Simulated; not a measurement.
# Is the response still linear at 0.3 V/Å? 2H-TiBr2 bilayer, 2H (AA')

The dipole of a slab grows in proportion to a weak field along its normal. Does the weak-field slope carry to a strong field?

**Method.** Plane waves with PAW datasets (the program's set soft_2), PBE-D4; atoms held at their relaxed places, 18 Å of vacuum, dipole correction, cell area 10.20 Å², 18×18 k-points, smearing 0.05 eV. Without field the slab has a gap of 0.70 eV.

```
  run  field (V/Å)  dipole (e·Å)
run 1        −0.05      −0.02964
run 2         0.00       0.00000
run 3         0.05       0.02964
run 4         0.10       0.05931
run 5         0.30             ?
```

**Question.** What value belongs in the row marked “?”, and how far can the other rows tell?

A least-squares line through the 4 rows shown has slope 0.592980 and intercept 0.000003; no row lies more than 0.00001 e·Å off it. A perfect conductor with that slope would be 180.95 × 0.59298 / 10.20 = 10.52 Å thick. At 0.30 it gives 0.592980 × 0.30 + 0.000003 = 0.17790 e·Å, beyond the rows fitted. Rounding and scatter of the rows alone allow about ±0.00004 e·Å there.

The run itself gives 0.17976 e·Å: a miss of +0.00186 e·Å. That is 1.0 % of the induced dipole, a small departure from the straight line; meanwhile the gap has gone from 0.70 eV to 0.41 eV.

Caveats: Ions are held, so this is the electronic response. Of the series that stay linear within 1 %, this collection keeps about one in seven, and it keeps all that bend.

Wall times in the study that this comes from, which may hold more runs than are used here (PBE-D4, TiBr2, 6 atoms, cutoff 420 eV), all on 4 threads of Intel Xeon Platinum 8375C at 2.90GHz (Ice Lake), shared host:

| run | k-mesh | runs | wall time |
| --- | --- | --- | --- |
| cell relaxation | 12×12×1 | 1 | 45 s |
| SCF, bands and DOS | 18×18×1 | 2 | 19 to 21 s each |
| SCF and bands | 18×18×1 | 4 | 11 s each |
| relaxation of atoms | 12×12×1 | 2 | 8.8 s each |

[Logs are printed without paths, hosts, clocks, repeated set-up lines and the standing remarks that a program may print on its own settings, such as how far it seeks lower states.]
